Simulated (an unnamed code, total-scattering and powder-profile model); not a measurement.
# Cell from a noisy scan: GaCu2SnSe2O2

Simulated profile: kinematic lines, pseudo-Voigt shape with a Gaussian part from the instrument and a Lorentzian part 0.9λ/(D cos θ) + 4ε tan θ from the sample; no absorption or asymmetry.

Set-up: Cu Kα1+Kα2 X-rays, λ = 1.5406 Å (Kα1); 5° to 45° in steps of 0.02°; instrument width H² = U tan²θ + V tan θ + W with U = 0.0183, V = -0.00792, W = 0.00691 deg²; strongest peak 30000 counts, Poisson noise, background 5 % of it at low angle. The phase is pure GaCu2SnSe2O2. A made-up structure: cell and coordinates come from a PBEsol relaxation of a made-up starting structure. Peaks picked from the smoothed scan:

```csv
2θ (°),height,FWHM (°)
16.607,3.0,0.233
18.634,6.4,0.248
20.356,5.0,0.252
23.141,22.7,0.256
26.810,3.8,0.225
28.619,68.8,0.266
30.205,10.5,0.246
31.693,100.0,0.280
33.627,10.6,0.300
37.183,6.0,0.091
37.753,32.9,0.312
39.929,3.2,0.203
41.194,41.2,0.462
43.444,8.4,0.306
44.499,3.6,0.274
```

Picked widths are read at half the prominence, so those of peaks with close neighbours or at the end of the range are artefacts. Each line has a Kα2 partner, which isn't picked apart here.

**Task.** Index the well-separated peaks and refine the cell.

On monoclinic axes (1/d² = h²a*² + k²b*² + l²c*² + 2hl a*c* cos β*) the peaks free of neighbours at other d are 16.607° = 020, 18.634° = 110, 20.356° = 1 1 -1, 23.141° = 001, 26.810° = 2 0 -1, 28.619° = 021, 30.205° = 130, 31.693° = 2 2 -1, 39.929° = 1 1 -2, 43.444° = 2 4 -1. Least squares on the picked positions gives a = 6.6846 Å, b = 10.6745 Å, c = 4.8300 Å, β = 127.33°, r.m.s. 0.0073° in 2θ. The other picked peaks are weak, overlap or lie at the end of the range, and are left out of the fit. Where Kα1 and Kα2 aren't resolved the maximum lies above the Kα1 position, which biases the cell low.

The simulation used a = 6.6912 Å, b = 10.6752 Å, c = 4.8312 Å, β = 127.30° in C2, with crystallites of 40 nm and microstrain 0.0002; 21 lines above 0.2 % of the strongest lie in the range and 15 maxima were picked. The fitted edges miss the true ones by up to 0.0066 Å.

All indices obey h+k=2n, so the lattice is C-centred (C). The space group sets no further condition on zones or rows. Absences alone leave C2, Cm and C2/m; intensities must choose among them.

Measured cost: 19 min on 4 threads of Arm Neoverse V1, shared host (unnamed code, cell relaxation, PBEsol, spin-polarised, GaCu2SnSe2O2, 8 atoms, k-mesh 6×6×7, cutoff 420 eV).

[Logs are printed without paths, hosts, clocks, repeated set-up lines and the standing remarks that a program may print on its own settings, such as how far it seeks lower states.]

[A formula made up here can match a known compound.]
